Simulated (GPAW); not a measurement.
## STM contrast on 1T-IrO2 monolayer

Wanted: filled- and empty-state images of 1T-IrO2 monolayer, with its work function.

Calculated with GPAW 26.7.0; GPAW, PAW setups; layer in a repeated cell with vacuum, relaxation of atoms and in-plane cell, in the first sound run; inputs show where later runs differ.

**1. The structure**

The cell holds 3 atoms: 2 O and 1 Ir. Cell: a = 2.810 Å, b = 2.810 Å, c = 18.161 Å, α = 90.0°, β = 90.0°, γ = 120.0°. Vacuum lies along c.

**2. Relaxation**

The atoms are relaxed first, since the surface dipole, and with it the work function, follows the positions of the outer layers.

run.py

```python
import json
import numpy as np
from ase import Atoms
from ase.filters import FrechetCellFilter
from ase.optimize import BFGS
from gpaw import GPAW, PW

slab = Atoms(
    ['O', 'Ir', 'O'],
    positions=[
        [1.40480, 0.81106, 8.00000],
        [0.00000, 0.00000, 9.08042],
        [-0.00000, 1.62213, 10.16084]],
    cell=[[2.80961, 0.0, 0.0], [-1.4048, 2.43319, 0.0], [0.0, 0.0, 18.1608]],
    pbc=[True, True, True])

slab.calc = GPAW(mode=PW(600), xc='PBE', kpts={'size': (12, 12, 1), 'gamma': True},
                 occupations={'name': 'fermi-dirac', 'width': 0.05}, nbands='160%',
                 convergence={'density': 1e-05}, maxiter=200,
                 symmetry={'tolerance': 1e-3}, txt='slab.txt')
result = {}
# The in-plane cell is free; stress needs a cell that repeats along all three vectors
path = []
opt = BFGS(FrechetCellFilter(slab, mask=[1, 1, 0, 0, 0, 1]), maxstep=0.2)
opt.attach(lambda: path.append((slab.get_potential_energy(), slab.positions.tolist(), slab.get_forces().tolist())))
result['relaxed'] = bool(opt.run(fmax=0.02, steps=45))
result['path'] = path
result['cell'] = slab.cell.tolist()
print('in-plane lattice', slab.cell.cellpar().round(4)[[0, 1, 5]])
energy = slab.get_potential_energy()
fermi = slab.calc.get_fermi_level()
v = slab.calc.get_electrostatic_potential().mean((0, 1)) - fermi
n = slab.calc.get_pseudo_density().mean((0, 1))
L = slab.cell[2, 2]
z = np.arange(len(v)) * L / len(v)
low, high = slab.positions[:, 2].min(), slab.positions[:, 2].max()
below, above = np.interp([low - 5.8, high + 5.8], z, v)
slopes = [np.interp(x, z, np.gradient(v, z)) for x in (low - 5.8, high + 5.8)]
eps = np.array([[slab.calc.get_eigenvalues(k, s) for k in range(len(slab.calc.get_ibz_k_points()))]
                for s in range(slab.calc.get_number_of_spins())]) - fermi
top, bottom = eps[eps < 0].max(), eps[eps > 0].min()
dipole = slab.get_dipole_moment()[2]
print(f'energy {energy:.4f} eV, Fermi level {fermi:.4f} eV, dipole {dipole:.5f} e A')
print(f'potential 5.8 A off the faces, from the Fermi level: lower {below:.4f} eV, upper {above:.4f} eV')
print(f'slope of the potential there: lower {slopes[0]:.5f}, upper {slopes[1]:.5f} eV/A')
print(f'nearest levels on the mesh: {top:.4f} and {bottom:.4f} eV')
print('magnetic moment', round(slab.get_magnetic_moment(), 3))
result.update(energy=energy, fermi=fermi, dipole=dipole, below=below, above=above, slopes=slopes, edges=[top, bottom],
              z=z.tolist(), v=v.tolist(), n=n.tolist(), positions=slab.positions.tolist(),
              forces=slab.get_forces(apply_constraint=False).tolist(), moments=slab.get_magnetic_moments().tolist())
json.dump(result, open('result.json', 'w'))
```

Run with:

```bash
> OMP_NUM_THREADS=1 OPENBLAS_NUM_THREADS=1 python run.py
```

The log of the run:

```text
Step          Energy          fmax
BFGS:    0      -20.108442        3.610970
BFGS:    1      -20.537099        2.022631
BFGS:    2      -20.753950        0.657398
BFGS:    3      -20.798754        0.752771
BFGS:    4      -20.928564        1.509923
BFGS:    5      -21.040985        2.159700
BFGS:    6      -21.126830        1.586175
BFGS:    7      -21.192205        1.303986
BFGS:    8      -21.322147        0.515887
BFGS:    9      -21.339944        0.020143
BFGS:   10      -21.338386        0.003263
in-plane lattice [  3.1076   3.1076 120.    ]
energy -21.3249 eV, Fermi level -3.2443 eV, dipole 0.00041 e A
potential 5.8 A off the faces, from the Fermi level: lower 6.3337 eV, upper 6.3316 eV
slope of the potential there: lower -0.00007, upper 0.00095 eV/A
nearest levels on the mesh: -0.0165 and 0.1143 eV
magnetic moment 0.0
```

Elapsed: 7.7 min, on 1 thread of Arm Neoverse V1, shared host; peak memory 0.36 GiB.

This run has no spin polarisation, although Ir can carry a moment.

Numbers from this step:

```
dipole along the normal                    : 4.14e-4 e·Å
levels nearest the Fermi level on the mesh : -0.01651, 0.1143 eV from the Fermi level
```

Table of electrostatic potential energy of an electron (without an applied field's), less the Fermi level, planar mean by z:

z (Å), electrostatic potential energy of an electron (without an applied field's), less the Fermi level, planar mean (eV) and a bar from the least value:
```
        0        6.3 ##############################
        1        6.3 ##############################
        2        6.3 ##############################
        3        6.3 ##############################
        4        6.3 ##############################
        5        6.3 ##############################
        6        6.3 ##############################
        7        6.0 ##############################
        8       -7.6 ################
        9      -23.5 
       10      -12.0 ############
       11        5.7 #############################
       12        6.3 ##############################
       13        6.3 ##############################
       14        6.3 ##############################
       15        6.3 ##############################
       16        6.3 ##############################
       17        6.3 ##############################
       18        6.3 ##############################
```

The pseudo valence density, planar mean by z:

z (Å), pseudo valence density, planar mean (e/Å³) and a bar:
```
        5       0.00 
        6       0.00 
        7       0.03 
        8       0.84 ##############
        9       1.77 ##############################
       10       1.00 #################
       11       0.05 #
       12       0.00 
       13       0.00
```

The relaxation lowered the energy of the cell by 1.24 eV (energies extrapolated to zero smearing; the optimiser's log prints free energies). The largest force left on a free atom is 0.0022 eV/Å.

**3. The slab's potential**

The work function is the vacuum plateau of the electrostatic potential less the Fermi level; a dipole layer lets the two faces have plateaus of their own.

This step: GPAW, PAW setups; slab in vacuum (GPAW 26.7.0).

The cell differs from the one that the last finished run ended in (c 18.161 → 17.838 Å).

run.py

```python
import json
import numpy as np
from ase import Atoms
from ase.dft.stm import STM
from gpaw import GPAW, PW

slab = Atoms(
    ['O', 'Ir', 'O'],
    positions=[
        [1.55379, 0.89708, 8.00000],
        [-0.00000, -0.00000, 8.91888],
        [-0.00000, 1.79417, 9.83775]],
    cell=[[3.10759, -0.0, 0.0], [-1.55379, 2.69125, 0.0], [0.0, 0.0, 17.8378]],
    pbc=[True, True, False])

slab.calc = GPAW(mode=PW(500), xc='PBE', kpts={'size': (12, 12, 1), 'gamma': True},
                 occupations={'name': 'fermi-dirac', 'width': 0.05}, nbands='160%',
                 convergence={'density': 1e-05}, maxiter=200,
                 poissonsolver={'dipolelayer': 'xy'},
                 symmetry={'tolerance': 1e-3}, txt='slab.txt')
result = {}
energy = slab.get_potential_energy()
fermi = slab.calc.get_fermi_level()
v = slab.calc.get_electrostatic_potential().mean((0, 1)) - fermi
n = slab.calc.get_pseudo_density().mean((0, 1))
L = slab.cell[2, 2]
z = np.arange(len(v)) * L / len(v)
low, high = slab.positions[:, 2].min(), slab.positions[:, 2].max()
below, above = np.interp([low - 5.8, high + 5.8], z, v)
slopes = [np.interp(x, z, np.gradient(v, z)) for x in (low - 5.8, high + 5.8)]
eps = np.array([[slab.calc.get_eigenvalues(k, s) for k in range(len(slab.calc.get_ibz_k_points()))]
                for s in range(slab.calc.get_number_of_spins())]) - fermi
top, bottom = eps[eps < 0].max(), eps[eps > 0].min()
dipole = slab.get_dipole_moment()[2]
print(f'energy {energy:.4f} eV, Fermi level {fermi:.4f} eV, dipole {dipole:.5f} e A')
print(f'potential 5.8 A off the faces, from the Fermi level: lower {below:.4f} eV, upper {above:.4f} eV')
print(f'slope of the potential there: lower {slopes[0]:.5f}, upper {slopes[1]:.5f} eV/A')
print(f'nearest levels on the mesh: {top:.4f} and {bottom:.4f} eV')
print('magnetic moment', round(slab.get_magnetic_moment(), 3))
result.update(energy=energy, fermi=fermi, dipole=dipole, below=below, above=above, slopes=slopes, edges=[top, bottom],
              z=z.tolist(), v=v.tolist(), n=n.tolist(), positions=slab.positions.tolist(),
              forces=slab.get_forces(apply_constraint=False).tolist(), moments=slab.get_magnetic_moments().tolist())

# Images need the states of the whole zone, up to time reversal
slab.calc = slab.calc.fixed_density(symmetry={'point_group': False}, txt='states.txt', nbands='250%',
                                    convergence={'bands': 'CBM+1.3'})
stm = STM(slab)
result['stm'] = []
for bias in [-1.0, 1.0]:
    height = high + 4.0
    current = stm.get_averaged_current(bias, height)
    x, y, h = stm.scan(bias, current)
    i, f = divmod(height / L * stm.ldos.shape[2], 1)
    I = abs((1 - f) * stm.ldos[:, :, int(i)] + f * stm.ldos[:, :, int(i) + 1])
    print(f'bias {bias} V: mean current at 4.0 A {current:.4e}, corrugation {np.ptp(h):.4f} A')
    result['stm'].append(dict(bias=bias, current=current, h=(h - high).tolist(), I=I.tolist()))
json.dump(result, open('result.json', 'w'))
```

The log of the run:

```text
energy -20.6455 eV, Fermi level -3.1812 eV, dipole -0.00039 e A
potential 5.8 A off the faces, from the Fermi level: lower 6.3229 eV, upper 6.3322 eV
slope of the potential there: lower -0.00094, upper 0.00094 eV/A
nearest levels on the mesh: -0.0168 and 0.1152 eV
magnetic moment 0.0
bias -1.0 V: mean current at 4.0 A 3.2387e-07, corrugation 0.2898 A
bias 1.0 V: mean current at 4.0 A 1.3628e-07, corrugation 0.5475 A
```

Wall time 2.9 min (1 thread); peak memory 0.45 GiB.

Numbers from this step:

```
dipole along the normal                    : -3.88e-4 e·Å
levels nearest the Fermi level on the mesh : -0.01684, 0.1152 eV from the Fermi level
upper work function                        : 6.332 eV
lower work function                        : 6.323 eV
corrugation -1                             : 0.2898 Å
corrugation 1                              : 0.5475 Å
```

Table of electrostatic potential energy of an electron (without an applied field's), less the Fermi level, planar mean by z:

| z (Å) | electrostatic potential energy of an electron (without an applied field's), less the Fermi level, planar mean (eV) |
| --- | --- |
| 0.0 | 6.33 |
| 0.5 | 6.32 |
| 1.0 | 6.32 |
| 1.5 | 6.32 |
| 2.0 | 6.32 |
| 2.5 | 6.32 |
| 3.0 | 6.32 |
| 3.5 | 6.32 |
| 4.0 | 6.32 |
| 4.5 | 6.32 |
| 5.0 | 6.32 |
| 5.5 | 6.32 |
| 6.0 | 6.30 |
| 6.5 | 6.21 |
| 7.0 | 5.65 |
| 7.5 | 1.88 |
| 8.0 | -12.1 |
| 8.5 | -16.2 |
| 9.0 | -23.5 |
| 9.5 | -13.4 |
| 10.0 | -7.63 |
| 10.5 | 3.96 |
| 11.0 | 5.96 |
| 11.5 | 6.27 |
| 12.0 | 6.32 |
| 12.5 | 6.33 |
| 13.0 | 6.33 |
| 13.5 | 6.33 |
| 14.0 | 6.33 |
| 14.5 | 6.33 |
| 15.0 | 6.33 |
| 15.5 | 6.33 |
| 16.0 | 6.33 |
| 16.5 | 6.33 |
| 17.0 | 6.33 |
| 17.5 | 6.33 |

Table of pseudo valence density, planar mean by z:

z (Å), pseudo valence density, planar mean (e/Å³) and a bar:
```
     0.00       0.00 
     0.56       0.00 
     0.93       0.00 
     1.49       0.00 
     1.86       0.00 
     2.42       0.00 
     2.79       0.00 
     3.34       0.00 
     3.90       0.00 
     4.27       0.00 
     4.83       0.00 
     5.20       0.00 
     5.76       0.00 
     6.13       0.00 
     6.69       0.02 
     7.25       0.14 ###
     7.62       0.52 ##########
     8.18       1.04 ###################
     8.55       1.22 #######################
     9.10       1.61 ##############################
     9.48       1.04 ###################
    10.03       0.81 ###############
    10.41       0.27 #####
    10.96       0.03 #
    11.52       0.00 
    11.89       0.00 
    12.45       0.00 
    12.82       0.00 
    13.38       0.00 
    13.75       0.00 
    14.31       0.00 
    14.86       0.00 
    15.24       0.00 
    15.79       0.00 
    16.17       0.00 
    16.72       0.00 
    17.09       0.00 
    17.65       0.00
```

Tip height over the top atom over a1 and a2. Sample bias -1 V, constant current at the mean current 4.0 Å over the top atom.

Values in Å, 12 rows by 16 columns, each cell a mean:
```
3.99 3.93 3.88 3.98 4.12 4.11 4.11 4.09 4.11 4.12 4.11 4.08 3.95 3.89 3.95 3.99
3.97 3.88 3.92 4.01 4.00 4.05 4.04 4.02 4.04 4.01 4.02 4.01 3.87 3.93 3.97 3.98
4.12 4.12 4.05 3.93 3.96 4.01 4.02 4.02 3.96 3.95 4.02 4.12 4.11 4.06 4.04 4.04
3.98 4.11 4.08 4.01 4.01 4.02 4.02 4.02 4.01 4.07 4.06 3.99 4.04 4.05 4.05 4.01
4.13 4.11 4.03 4.02 4.02 4.02 4.02 4.02 4.09 4.13 4.04 3.94 4.06 4.08 3.99 3.96
4.14 4.11 4.04 4.01 3.98 4.01 4.04 4.09 4.12 3.95 3.97 4.01 4.07 4.05 3.92 3.94
4.14 4.12 4.06 3.94 3.97 4.08 4.13 4.14 3.87 3.94 4.00 3.99 4.00 4.01 3.91 3.94
3.99 4.11 4.09 4.04 4.08 4.01 3.96 3.96 3.98 4.00 3.98 3.97 3.99 4.01 3.91 3.95
4.11 4.01 3.87 3.99 4.11 4.03 4.02 4.08 4.05 4.00 3.98 4.00 4.05 4.07 4.03 4.01
4.01 3.89 3.91 4.00 4.06 4.05 4.07 4.08 4.03 4.01 4.01 4.04 4.08 4.07 4.05 4.05
3.98 3.98 3.98 4.01 4.04 4.03 3.98 3.96 3.88 3.89 3.94 3.93 4.02 4.05 4.02 3.99
4.01 4.00 3.98 4.03 4.10 3.98 4.02 4.13 4.05 4.06 4.04 3.97 4.09 4.03 3.98 3.99
```
Columns: a1 from 0 to 0.944; rows upwards: a2 from 0 to 0.944.

Local density of states summed over the bias window over a1 and a2. Sample bias -1 V, constant height 4.0 Å over the top atom.

Ten even steps from '0' (2.52 × 1e-7 arbitrary) to '9' (4.15 × 1e-7 arbitrary):
```
521233454454332125
110124554554210112
321234455443212333
532323555323235777
434434554344346996
345455455454347974
355555555553248842
344554554432368632
345433454312566521
355424553124444421
344334432244114422
332223323541014532
431134446641146644
520256788644468876
311379986544568997
121379743222347973
552376422112246732
851354333333345315
```
Columns: a1 from 0 to 0.944; rows upwards: a2 from 0 to 0.944.

Tip height over the top atom over a1 and a2. Sample bias 1 V, constant current at the mean current 4.0 Å over the top atom.

Ten even steps from '_' (3.87 Å) to '@' (4.41 Å):
```
::::++**++____==****==____++**++::::
::++%%%%%%++++++++++++++%%%%%%++::::
__**%%%%##++++++++++++##%%%%**__::::
__++%%##**++==--==++**##%%++__::::::
..__++++++##@@@@##++++++__..--------
____++++==@@@@@@==++++____--======--
__==++++--@@@@--++++==__..--------..
++**++++==##==++++**++__..::::::..__
##**++++++++++++**##%%__::::::::__%%
++==++++**++++==++%%##--::::::--##%%
____++####++________----::::----____
____%%%%%%____....::::::--::::::....
..++%%%%++..----::::::::::::::::----
__**%%**__--==--::::::--::::::--==--
__++++__::--==--::::----::::--==--::
::::::::::--==--..__##__..--==--::::
::::::::::----..__%%%%__..----::::::
::::::____..____++##++____..____::::
```
Columns: a1 from 0 to 0.944; rows upwards: a2 from 0 to 0.944.

Local density of states summed over the bias window over a1 and a2. Sample bias 1 V, constant height 4.0 Å over the top atom.

Ten even steps from '0' (0.88 × 1e-7 arbitrary) to '9' (1.84 × 1e-7 arbitrary):
```
753222235532222357
534322489842234357
323336899863332355
322378757873223444
422685225862247667
324872027842379897
138952259831477774
159975799510354530
158888885102455420
134676431035777530
122332210257887520
322322343478987434
423324775578875577
324237974577754797
333346875455457864
555546973232379645
777547740000477457
875334311111343357
```
Columns: a1 from 0 to 0.944; rows upwards: a2 from 0 to 0.944.

The potential is flat to 9.4e-4 eV/Å where it is read, so the vacuum is wide enough.

**4. Results**

```json
{
 "work function, upper and lower face": "6.332 and 6.323 eV",
 "dipole along the normal": "-3.9e-4 e Å",
 "corrugation at -1 V": "0.290 Å as printed, 0.10 Å or less without short-wave noise",
 "corrugation at 1 V": "0.548 Å as printed, 0.27 Å or less without short-wave noise"
}
```

In words: At -1 V and 1 V GPAW's map carries short-wave noise, which can't be real at this height: without waves under 1.5 Å it spans 0.10 Å against 0.29 Å printed and 0.27 Å against 0.55 Å printed. The reading below uses the filtered value, which may still be too high. The corrugation at constant current is largest at 1 V, where the tip height varies by 0.27 Å over the cell. Negative sample bias images filled states, positive bias empty ones. The images are of Tersoff-Hamann type: an s-wave tip, no tip-sample forces, heights closer than in a microscope. The starting lattice was a guess from atomic radii; the relaxation moved it by 11 %. The small printed dipole stands for a step of 8.4 meV from the lower to the upper face, and the probes find 9.2 meV; values this small are near the numerical noise of both. The cell holds an odd number of electrons, so without spin polarisation it must come out metallic and without a moment, whatever its true state. The layer's cell and atoms come from the relaxation; spin-orbit coupling and temperature are left out.

[Logs are printed without paths, hosts, clocks, repeated set-up lines and the standing remarks that a program may print on its own settings, such as how far it seeks lower states.]

[Hosts, paths, dates, database ids (printed as entryN), source tags and the programs' standing remarks are cut or masked in the printed files.]
